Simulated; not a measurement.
Records of electronic-structure calculations.

**ZrSc2Be2, from a guessed structure to a relaxed one**

The structure is orthorhombic, space group Immm (No. 71). The conventional cell has a = 4.039 Å, b = 5.733 Å, c = 7.792 Å, α = 90.00°, β = 90.00°, γ = 90.00°. Nearest to Zr lie 4 Be at 2.68 Å. Nearest to Sc lie 6 Be at 2.76 to 2.95 Å and 1 Sc at 3.05 Å. Nearest to Be lie 1 Be at 2.20 Å and 2 Zr at 2.68 Å and 6 Sc at 2.76 to 2.95 Å. Farther neighbours are not listed.

```xyz
5
Lattice="-2.0197 2.8663 3.8961 2.0197 -2.8663 3.8961 2.0197 2.8663 -3.8961" Properties=species:S:1:pos:R:3 pbc="T T T"
Zr    0.0000    0.0000    0.0000
Sc    0.0000    2.8663    1.5275
Sc    2.0197    0.0000    2.3687
Be    2.0197    1.7663    0.0000
Be    0.0000    1.1000    3.8961
```

- method: DFT, PBE, plane-wave PAW, files of the set soft_1, scalar-relativistic, no spin, cell and ions relaxed at zero pressure; PAW set soft_1 (and 1 further level or step)
- program: unnamed code
- settings of one run: cutoff 420 eV, 9×9×9 k-mesh, Fermi-Dirac occupations, smearing width 0.05 eV, PAW set soft 1
- cost: 2 runs, 35 s in all on 4 threads of Arm Neoverse V2, shared host (the runs of this entry)
- notes: Bands cross the Fermi level, so it is a metal or semimetal at this level.
- space group, relaxed: Immm
- conventional cell: a = 4.039, b = 5.733, c = 7.792 Å; α = 90.0°, β = 90.0°, γ = 90.0°
- volume per atom: 18.04 Å³ (guess 16.01)

ZrSc2Be2 relaxes to Immm with a = 4.039, b = 5.733 and c = 7.792 Å. The guessed volume was 11 % too small.

[Logs are printed without paths, hosts, clocks, repeated set-up lines and the standing remarks that a program may print on its own settings, such as how far it seeks lower states.]

[Hosts, paths, dates, database ids (printed as entryN), source tags and the programs' standing remarks are cut or masked in the printed files.]
